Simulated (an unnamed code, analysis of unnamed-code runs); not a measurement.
# Li2O (Fm-3m): the host for defect calculations, part 2 of 2

Aim: the runs on the perfect crystal Li2O (Fm-3m) that a defect calculation needs first.

unnamed code; plane-wave PAW DFT, LDA; relaxation of the defect-free supercell from its symmetric sites (the session's first sound run).

So far: Set-up; Defect free supercell relaxed from its symmetric sites.

## Step 3: Defect free supercell relaxed from displaced atoms

This step: plane-wave PAW DFT, LDA; relaxation of the defect-free supercell from random displacements, a test of the host's stability (unnamed code).

pristine.rattled/input.yaml, as its differences from pristine.symmetric/input.yaml of step 2:

```diff
@@ -57,6 +57,6 @@
   f_tol: 0.01
-  max_steps: 60
-  escape_saddle: false
+  max_steps: 120
+  random_displacement: { amplitude: 0.08, seed: 57 }
 checkpoint:
-  write: "../pristine.symmetric.run"
+  write: "../pristine.rattled.run"
   compress: false
```

Command:

```bash
$ dft run input.yaml --threads 4 --pin off --max-ram 7536MiB --backend cpu --events-out ev --progress --plain --runs-dir out
```

Numbers of over 12 decimals in the logs are rounded to 6 here.

Log:

```text
[...]
Crystal: 135 atoms, lattice volume = 1020.998 Å³
Basis set: ecut = 420 eV, 19973 PW (Γ), exchange–correlation on 128×128×216 points (8 copies of the dense FFT grid, shifted against one another)
Bands: 405, of which v1, the nominal top of the filled ones, is band 270 counted from 1 (269 counted from 0)
Symmetry: 1 space group operations
k-points: 1
[...]
SCF iter   1: F=—  HF=-43283.540361 eV  |F-HF|=—  |Δ(HF+E_count)|=         —  Δρ=1.60e-2  dr2=2.20e0  ethr=1.77e-3  ⟨swp⟩=6.0  Hψ=1761  notcnv=0  defer=80
[...]
SCF iter   7: F=-43282.482765 eV  HF=-43282.482766 eV  |F-HF|=2.28e-7  |Δ(HF+E_count)|=   1.38e-6  Δρ=4.12e-6  dr2=3.30e-7  ethr=4.63e-10  ⟨swp⟩=3.0  Hψ=859  notcnv=0
SCF 1 converged in 7 iterations: F = -43282.482765 eV  dr2 = 3.30e-7
[...]
relax step   1: F+E_penalty+E_count = -43282.48276530 eV  Δ(F+E_penalty+E_count) = +0.000e0 eV  max|allowed force component| = 1.243e0 eV/Å  Δτ_max = 0.0000 Å  (7 SCF iters, dr2 threshold 2.50e-6 eV, accepted)
[... the SCF cycles and remarks between the steps are left out from here to the last step ...]
relax step   2: F+E_penalty+E_count = -43284.35173852 eV  Δ(F+E_penalty+E_count) = -1.869e0 eV  max|allowed force component| = 7.858e-1 eV/Å  Δτ_max = 0.0468 Å  (6 SCF iters, dr2 threshold 9.66e-5 eV, accepted)
relax step   3: F+E_penalty+E_count = -43285.85710040 eV  Δ(F+E_penalty+E_count) = -1.505e0 eV  max|allowed force component| = 2.300e-2 eV/Å  Δτ_max = 0.0729 Å  (6 SCF iters, dr2 threshold 3.86e-5 eV, accepted)
relax step   4: F+E_penalty+E_count = -43285.85710351 eV  Δ(F+E_penalty+E_count) = -3.108e-6 eV  max|allowed force component| = 2.301e-2 eV/Å  Δτ_max = 0.0000 Å  (6 SCF iters, accepted)
relax step   5: F+E_penalty+E_count = -43285.82444505 eV  Δ(F+E_penalty+E_count) = +3.266e-2 eV  max|allowed force component| = 5.772e-2 eV/Å  Δτ_max = 0.0110 Å  (6 SCF iters, rejected (line search))
SCF iter   1: F=—  HF=-43285.861469 eV  |F-HF|=—  |Δ(HF+E_count)|=         —  Δρ=1.20e-3  dr2=9.87e-3  ethr=1.84e-5  ⟨swp⟩=4.0  Hψ=672  notcnv=0  defer=126
[...]
SCF iter   6: F=-43285.858829 eV  HF=-43285.858829 eV  |F-HF|=1.85e-9  |Δ(HF+E_count)|=   6.02e-9  Δρ=6.01e-7  dr2=4.86e-9  ethr=1.23e-11  ⟨swp⟩=1.0  Hψ=850  notcnv=0
SCF 6 converged in 6 iterations: F = -43285.858829 eV  dr2 = 4.86e-9
relax step   6: F+E_penalty+E_count = -43285.85882856 eV  Δ(F+E_penalty+E_count) = -1.725e-3 eV  max|allowed force component| = 9.588e-3 eV/Å  Δτ_max = 0.0053 Å  (6 SCF iters, accepted)
SCF converged after 6 iterations
Free energy (F): -43285.858829 eV
[...]
Internal energy: -43285.858829 eV  (E = F + TS)
E sigma→0 (E₀):  -43285.858829 eV
Fermi energy:    6.004846 eV
[...]
--- Forces (eV/Å), atoms counted from 1 ---
  atom   1  Li    -0.00197913    -0.00580548    -0.00187395
  atom   2  Li    -0.00315030    -0.00463950     0.00003130
  atom   3  O      0.00129638     0.00222915    -0.00069053
  atom   4  Li    -0.00470338    -0.00003958    -0.00070228
  atom   5  Li     0.00139259     0.00527003    -0.00186523
  atom   6  O      0.00296045     0.00223933    -0.00089305
  atom   7  Li     0.00286147     0.00132418     0.00348567
  atom   8  Li     0.00402965    -0.00061610     0.00053341
  atom   9  O     -0.00363984    -0.00226915    -0.00039191
  atom  10  Li     0.00473571     0.00156900    -0.00006472
  atom  11  Li     0.00278000     0.00026374     0.00176946
  atom  12  O     -0.00153978    -0.00320145    -0.00013075
  atom  13  Li    -0.00096908     0.00049942     0.00040191
  atom  14  Li    -0.00291699     0.00103529     0.00215288
  atom  15  O     -0.00370011     0.00023667    -0.00026120
  atom  16  Li    -0.00137020    -0.00854421     0.00238423
  atom  17  Li    -0.00142738    -0.00415155     0.00136354
  atom  18  O      0.00606923     0.00232065     0.00001481
  atom  19  Li    -0.00111783     0.00282631    -0.00227438
  atom  20  Li    -0.00091910     0.00203541     0.00450786
  atom  21  O      0.00343380     0.00222574    -0.00303385
  atom  22  Li    -0.00039319    -0.00518701    -0.00112205
  atom  23  Li    -0.00225843    -0.00025988    -0.00108332
  atom  24  O      0.00230475    -0.00184737    -0.00319581
  atom  25  Li     0.00554500     0.00260640     0.00288282
  atom  26  Li     0.00030798     0.00626776    -0.00120739
  atom  27  O     -0.00322687    -0.00371992    -0.00003305
  atom  28  Li    -0.00539289     0.00239313     0.00172485
  atom  29  Li     0.00136754    -0.00126205     0.00165852
  atom  30  O     -0.00050838     0.00000691     0.00109581
  atom  31  Li     0.00167631    -0.00632772     0.00490277
  atom  32  Li    -0.00487516    -0.00958804     0.00058442
  atom  33  O      0.00268547     0.00289550    -0.00363071
  atom  34  Li     0.00193951     0.00255819     0.00141101
  atom  35  Li    -0.00076771     0.00280932     0.00200290
  atom  36  O      0.00166405     0.00233584    -0.00265666
  atom  37  Li    -0.00043199     0.00473026    -0.00311520
  atom  38  Li     0.00130448    -0.00457436    -0.00150103
  atom  39  O     -0.00097470    -0.00178596     0.00182713
  atom  40  Li    -0.00472174    -0.00335715    -0.00630706
  atom  41  Li     0.00081345     0.00527902    -0.00279226
  atom  42  O     -0.00084925    -0.00087540     0.00492731
  atom  43  Li    -0.00108393     0.00334790     0.00012052
  atom  44  Li     0.00522931     0.00340309    -0.00308458
  atom  45  O     -0.00340698    -0.00102720     0.00247757
  atom  46  Li     0.00164932    -0.00352833     0.00574525
  atom  47  Li    -0.00628561    -0.00251460     0.00521174
  atom  48  O      0.00273112     0.00291614    -0.00401161
  atom  49  Li    -0.00464656     0.00056625     0.00058568
  atom  50  Li    -0.00538719     0.00127941     0.00110089
  atom  51  O      0.00334204     0.00302560    -0.00524988
  atom  52  Li     0.00487639     0.00047931    -0.00539856
  atom  53  Li     0.00361040    -0.00119895    -0.00372229
  atom  54  O     -0.00036811    -0.00131018     0.00150364
  atom  55  Li     0.00118738    -0.00578040    -0.00243191
  atom  56  Li     0.00166750     0.00321854    -0.00645398
  atom  57  O     -0.00419830    -0.00129904     0.00111385
  atom  58  Li     0.00147260     0.00450734     0.00202256
  atom  59  Li    -0.00157188    -0.00128672     0.00129074
  atom  60  O     -0.00010327     0.00123680     0.00035295
  atom  61  Li    -0.00297496    -0.00100596     0.00370787
  atom  62  Li    -0.00010631     0.00074809    -0.00408842
  atom  63  O      0.00412834    -0.00163960    -0.00037021
  atom  64  Li     0.00139030    -0.00361366     0.00078187
  atom  65  Li     0.00109479    -0.00213916     0.00278242
  atom  66  O      0.00357759     0.00073963    -0.00107833
  atom  67  Li    -0.00084986     0.00326939    -0.00135829
  atom  68  Li    -0.00295448     0.00600515     0.00151418
  atom  69  O      0.00100179    -0.00215417    -0.00050798
  atom  70  Li     0.00108164     0.00154858    -0.00082289
  atom  71  Li     0.00533303    -0.00239346    -0.00386240
  atom  72  O     -0.00202878    -0.00318833     0.00391038
  atom  73  Li     0.00233972    -0.00198466    -0.00311125
  atom  74  Li    -0.00261377     0.00361625    -0.00156977
  atom  75  O     -0.00369803     0.00116924     0.00312126
  atom  76  Li    -0.00324937    -0.00179237     0.00006635
  atom  77  Li     0.00320835     0.00105258     0.00126532
  atom  78  O      0.00260657     0.00449311     0.00048936
  atom  79  Li     0.00428323     0.00234153    -0.00051945
  atom  80  Li    -0.00041948    -0.00224878    -0.00403975
  atom  81  O      0.00244994     0.00362152    -0.00110295
  atom  82  Li     0.00171444    -0.00238452     0.00594090
  atom  83  Li    -0.00032882     0.00463348    -0.00392818
  atom  84  O     -0.00106790     0.00044774     0.00215457
  atom  85  Li    -0.00125977     0.00255173     0.00377800
  atom  86  Li    -0.00345611     0.00285722     0.00414320
  atom  87  O     -0.00195735    -0.00492721     0.00344892
  atom  88  Li    -0.00468454    -0.00031065    -0.00127668
  atom  89  Li     0.00144572    -0.00333356     0.00286712
  atom  90  O      0.00053353     0.00001582     0.00128759
  atom  91  Li    -0.00429846     0.00386141     0.00312138
  atom  92  Li     0.00043389     0.00489934     0.00061777
  atom  93  O      0.00136756    -0.00000301    -0.00394643
  atom  94  Li    -0.00258429    -0.00226547     0.00824211
  atom  95  Li    -0.00503294    -0.00284203     0.00075413
  atom  96  O      0.00130728     0.00195053    -0.00559897
  atom  97  Li     0.00236707     0.00070995    -0.00100241
  atom  98  Li     0.00470520     0.00470058     0.00484753
  atom  99  O     -0.00141131     0.00152161     0.00176871
  atom 100  Li     0.00422189     0.00212155    -0.00248601
  atom 101  Li    -0.00222484     0.00212831    -0.00019304
  atom 102  O     -0.00135055    -0.00492711    -0.00008860
  atom 103  Li    -0.00346975    -0.00404365    -0.00006095
  atom 104  Li     0.00082843    -0.00495118    -0.00035454
  atom 105  O      0.00203637     0.00183007    -0.00148657
  atom 106  Li    -0.00122722     0.00272357    -0.00061177
  atom 107  Li    -0.00450790     0.00321645     0.00136468
  atom 108  O      0.00334181    -0.00075803     0.00064242
  atom 109  Li    -0.00015239    -0.00245320     0.00260052
  atom 110  Li     0.00279089    -0.00172512     0.00135870
  atom 111  O      0.00404164    -0.00031255    -0.00455544
  atom 112  Li     0.00053208     0.00393641    -0.00330921
  atom 113  Li    -0.00254290    -0.00092150    -0.00226735
  atom 114  O     -0.00120393    -0.00194307     0.00014944
  atom 115  Li    -0.00262938    -0.00279782    -0.00415065
  atom 116  Li     0.00260201     0.00290161    -0.00204604
  atom 117  O      0.00012829    -0.00241699     0.00569178
  atom 118  Li    -0.00044854     0.00100952    -0.00084526
  atom 119  Li     0.00226642    -0.00039239    -0.00030113
  atom 120  O      0.00020744    -0.00197376    -0.00029860
  atom 121  Li    -0.00245769     0.00363672    -0.00157022
  atom 122  Li    -0.00021862     0.00212749     0.00220900
  atom 123  O      0.00224430    -0.00084693    -0.00000500
  atom 124  Li     0.00593442    -0.00711496    -0.00467617
  atom 125  Li     0.00126542    -0.00151577     0.00093348
  atom 126  O     -0.00092111     0.00150155    -0.00237759
  atom 127  Li    -0.00254324     0.00714907    -0.00087403
  atom 128  Li     0.00145350     0.00458655    -0.00322743
  atom 129  O     -0.00224297    -0.00096563     0.00105549
  atom 130  Li     0.00150308    -0.00046762     0.00121895
  atom 131  Li    -0.00128638    -0.00278797    -0.00227306
  atom 132  O     -0.00159003    -0.00357152     0.00264298
  atom 133  Li     0.00189887    -0.00788245     0.00414630
  atom 134  Li    -0.00354791     0.00033414    -0.00113121
  atom 135  O     -0.00017492     0.00309808     0.00074091
  max |Σ_I F_I| component: 1.37e-6 eV/Å
--- Relaxed structure (6 steps of the walk, 5 accepted, 0 SCFs on fresh bases) ---
  F+E_penalty+E_count = -43285.85882856 eV   max|allowed force component| = 9.588e-3 eV/Å
  atoms:
    - { symbol: Li, position: [0.250144, 0.250341, 0.149753] }
    - { symbol: Li, position: [0.083655, 0.083700, 0.049483] }
    - { symbol: O, position: [8.04141417007727e-5, 0.000345, -0.000406] }
    - { symbol: Li, position: [0.249845, 0.250390, 0.349823] }
    - { symbol: Li, position: [0.083485, 0.084049, 0.249198] }
    - { symbol: O, position: [0.000116, 0.000338, 0.199552] }
    - { symbol: Li, position: [0.249933, 0.250106, 0.549772] }
    - { symbol: Li, position: [0.083630, 0.083659, 0.449349] }
    - { symbol: O, position: [8.278457985696691e-5, 0.000338, 0.399570] }
    - { symbol: Li, position: [0.249970, 0.250232, 0.749661] }
    - { symbol: Li, position: [0.083528, 0.083613, 0.649445] }
    - { symbol: O, position: [9.495131107661392e-5, 0.000367, 0.599557] }
    - { symbol: Li, position: [0.250014, 0.250274, 0.949735] }
    - { symbol: Li, position: [0.083233, 0.083927, 0.849473] }
    - { symbol: O, position: [0.000103, 0.000358, 0.799584] }
    - { symbol: Li, position: [0.250155, 0.583259, 0.149902] }
    - { symbol: Li, position: [0.083544, 0.416977, 0.049467] }
    - { symbol: O, position: [7.838456445508069e-5, 0.333651, -0.000438] }
    - { symbol: Li, position: [0.249959, 0.583792, 0.349614] }
    - { symbol: Li, position: [0.083284, 0.417042, 0.249450] }
    - { symbol: O, position: [7.59529789769453e-5, 0.333697, 0.199541] }
    - { symbol: Li, position: [0.250156, 0.583462, 0.549887] }
    - { symbol: Li, position: [0.083515, 0.417205, 0.449455] }
    - { symbol: O, position: [0.000125, 0.333655, 0.399577] }
    - { symbol: Li, position: [0.249884, 0.583405, 0.749665] }
    - { symbol: Li, position: [0.083394, 0.417300, 0.649308] }
    - { symbol: O, position: [9.721381265961893e-5, 0.333712, 0.599556] }
    - { symbol: Li, position: [0.249704, 0.583713, 0.949813] }
    - { symbol: Li, position: [0.083511, 0.416950, 0.849438] }
    - { symbol: O, position: [5.718918044606003e-5, 0.333703, 0.799564] }
    - { symbol: Li, position: [0.250124, 0.916580, 0.149840] }
    - { symbol: Li, position: [0.083678, 0.750319, 0.049619] }
    - { symbol: O, position: [0.000115, 0.667006, -0.000447] }
    - { symbol: Li, position: [0.249883, 0.916965, 0.349642] }
    - { symbol: Li, position: [0.083352, 0.750474, 0.249319] }
    - { symbol: O, position: [8.393462967348775e-5, 0.667000, 0.199579] }
    - { symbol: Li, position: [0.250015, 0.917065, 0.549658] }
    - { symbol: Li, position: [0.083699, 0.750268, 0.449532] }
    - { symbol: O, position: [0.000110, 0.667016, 0.399571] }
    - { symbol: Li, position: [0.250076, 0.917160, 0.749793] }
    - { symbol: Li, position: [0.083411, 0.750682, 0.649273] }
    - { symbol: O, position: [4.102560734065008e-5, 0.667043, 0.599593] }
    - { symbol: Li, position: [0.249891, 0.917046, 0.949674] }
    - { symbol: Li, position: [0.083677, 0.750493, 0.849197] }
    - { symbol: O, position: [1.8267837515018037e-5, 0.667046, 0.799576] }
    - { symbol: Li, position: [0.583415, 0.250014, 0.149774] }
    - { symbol: Li, position: [0.416661, 0.083759, 0.049555] }
    - { symbol: O, position: [0.333439, 0.000354, -0.000444] }
    - { symbol: Li, position: [0.583196, 0.250439, 0.349804] }
    - { symbol: Li, position: [0.416672, 0.083890, 0.249487] }
    - { symbol: O, position: [0.333462, 0.000391, 0.199535] }
    - { symbol: Li, position: [0.583573, 0.250262, 0.549549] }
    - { symbol: Li, position: [0.417068, 0.083718, 0.449327] }
    - { symbol: O, position: [0.333414, 0.000361, 0.399554] }
    - { symbol: Li, position: [0.583512, 0.250124, 0.749866] }
    - { symbol: Li, position: [0.417001, 0.083973, 0.649233] }
    - { symbol: O, position: [0.333384, 0.000363, 0.599593] }
    - { symbol: Li, position: [0.583163, 0.250304, 0.949645] }
    - { symbol: Li, position: [0.416784, 0.083838, 0.849406] }
    - { symbol: O, position: [0.333376, 0.000397, 0.799561] }
    - { symbol: Li, position: [0.583191, 0.583576, 0.149824] }
    - { symbol: Li, position: [0.416992, 0.417211, 0.049284] }
    - { symbol: O, position: [0.333431, 0.333669, -0.000432] }
    - { symbol: Li, position: [0.583408, 0.583417, 0.349813] }
    - { symbol: Li, position: [0.416945, 0.416902, 0.249448] }
    - { symbol: O, position: [0.333454, 0.333631, 0.199586] }
    - { symbol: Li, position: [0.583176, 0.583804, 0.549726] }
    - { symbol: Li, position: [0.416528, 0.417273, 0.449442] }
    - { symbol: O, position: [0.333433, 0.333690, 0.399576] }
    - { symbol: Li, position: [0.583363, 0.583594, 0.749680] }
    - { symbol: Li, position: [0.417210, 0.416812, 0.649387] }
    - { symbol: O, position: [0.333442, 0.333656, 0.599567] }
    - { symbol: Li, position: [0.583526, 0.583551, 0.949629] }
    - { symbol: Li, position: [0.416677, 0.417360, 0.849344] }
    - { symbol: O, position: [0.333372, 0.333667, 0.799587] }
    - { symbol: Li, position: [0.583385, 0.917023, 0.149766] }
    - { symbol: Li, position: [0.416870, 0.750381, 0.049297] }
    - { symbol: O, position: [0.333420, 0.666983, -0.000440] }
    - { symbol: Li, position: [0.583375, 0.916912, 0.349617] }
    - { symbol: Li, position: [0.417072, 0.750456, 0.249392] }
    - { symbol: O, position: [0.333443, 0.666967, 0.199554] }
    - { symbol: Li, position: [0.583219, 0.916572, 0.549917] }
    - { symbol: Li, position: [0.416772, 0.750622, 0.449300] }
    - { symbol: O, position: [0.333405, 0.667036, 0.399578] }
    - { symbol: Li, position: [0.583106, 0.916934, 0.749795] }
    - { symbol: Li, position: [0.416460, 0.750452, 0.649561] }
    - { symbol: O, position: [0.333395, 0.666987, 0.599595] }
    - { symbol: Li, position: [0.583190, 0.917125, 0.949781] }
    - { symbol: Li, position: [0.416840, 0.750240, 0.849472] }
    - { symbol: O, position: [0.333354, 0.667023, 0.799567] }
    - { symbol: Li, position: [0.916425, 0.250378, 0.149699] }
    - { symbol: Li, position: [0.750111, 0.083916, 0.049221] }
    - { symbol: O, position: [0.666788, 0.000338, -0.000429] }
    - { symbol: Li, position: [0.916456, 0.250035, 0.349934] }
    - { symbol: Li, position: [0.750160, 0.083769, 0.249560] }
    - { symbol: O, position: [0.666774, 0.000418, 0.199538] }
    - { symbol: Li, position: [0.916783, 0.250149, 0.549710] }
    - { symbol: Li, position: [0.750013, 0.083522, 0.449363] }
    - { symbol: O, position: [0.666739, 0.000315, 0.399573] }
    - { symbol: Li, position: [0.916741, 0.250300, 0.749607] }
    - { symbol: Li, position: [0.750034, 0.083844, 0.649446] }
    - { symbol: O, position: [0.666756, 0.000316, 0.599577] }
    - { symbol: Li, position: [0.916639, 0.250244, 0.949872] }
    - { symbol: Li, position: [0.750462, 0.083596, 0.849483] }
    - { symbol: O, position: [0.666750, 0.000372, 0.799572] }
    - { symbol: Li, position: [0.916609, 0.583713, 0.149646] }
    - { symbol: Li, position: [0.749968, 0.417279, 0.049408] }
    - { symbol: O, position: [0.666775, 0.333655, -0.000461] }
    - { symbol: Li, position: [0.916709, 0.583474, 0.349801] }
    - { symbol: Li, position: [0.750295, 0.417047, 0.249389] }
    - { symbol: O, position: [0.666780, 0.333679, 0.199574] }
    - { symbol: Li, position: [0.916508, 0.583809, 0.549680] }
    - { symbol: Li, position: [0.750214, 0.417187, 0.449456] }
    - { symbol: O, position: [0.666742, 0.333651, 0.399595] }
    - { symbol: Li, position: [0.916709, 0.583643, 0.749807] }
    - { symbol: Li, position: [0.750203, 0.417155, 0.649292] }
    - { symbol: O, position: [0.666796, 0.333613, 0.599577] }
    - { symbol: Li, position: [0.916715, 0.583612, 0.949711] }
    - { symbol: Li, position: [0.750306, 0.416987, 0.849345] }
    - { symbol: O, position: [0.666800, 0.333671, 0.799542] }
    - { symbol: Li, position: [0.916426, 0.917242, 0.149674] }
    - { symbol: Li, position: [0.750029, 0.750463, 0.049391] }
    - { symbol: O, position: [0.666728, 0.667015, -0.000427] }
    - { symbol: Li, position: [0.917135, 0.916704, 0.349695] }
    - { symbol: Li, position: [0.750291, 0.750339, 0.249398] }
    - { symbol: O, position: [0.666757, 0.667042, 0.199579] }
    - { symbol: Li, position: [0.916420, 0.917181, 0.549676] }
    - { symbol: Li, position: [0.750160, 0.750631, 0.449272] }
    - { symbol: O, position: [0.666747, 0.667033, 0.399574] }
    - { symbol: Li, position: [0.916598, 0.916902, 0.749746] }
    - { symbol: Li, position: [0.750255, 0.750423, 0.649480] }
    - { symbol: O, position: [0.666695, 0.667010, 0.599593] }
    - { symbol: Li, position: [0.916924, 0.916474, 0.949892] }
    - { symbol: Li, position: [0.750056, 0.750616, 0.849431] }
    - { symbol: O, position: [0.666705, 0.667044, 0.799568] }
```

It took 23 s on 4 threads of Intel Xeon 6975P-C (Granite Rapids), shared host; peak memory 1.4 GiB; 83 s of CPU time.

Relaxation path:

```tsv
step	energy less that of the first step (eV)	largest force component (eV/Å)
1	0.0000	1.2431
2	-1.8690	0.7858
3	-3.3743	0.0230
4	-3.3743	0.0230
5	-3.3417	0.0577
6	-3.3761	0.0096
```

Relaxation step 5 was tried and not accepted.

The relaxation ends 25 meV an atom lower than the displaced start, with a largest force component of 0.0096 eV/Å.

## Step 4: What came out

| Item | Value |
| --- | --- |
| supercell relaxed in its symmetry less the displaced and relaxed one | 0.000 eV |

In words: The energy fell by 3.376 eV from the randomly displaced start; against the sites as typed, Li133 ends farthest off, by 0.01 Å, once the mean shift is taken out. The displaced cell ends within 0.01 eV of the symmetric one relaxed in its symmetry, so no lower structure shows in this supercell. All at zero temperature.

[Logs are printed without paths, hosts, clocks, repeated set-up lines and the standing remarks that a program may print on its own settings, such as how far it seeks lower states.]

[Hosts, paths, dates, database ids (printed as entryN), source tags and the programs' standing remarks are cut or masked in the printed files.]

[Runs of the host that timed out are not shown.]

[For some hosts the program warned that the k-mesh of the response run may be too coarse for force constants and the static dielectric constant; such warnings are not always shown.]
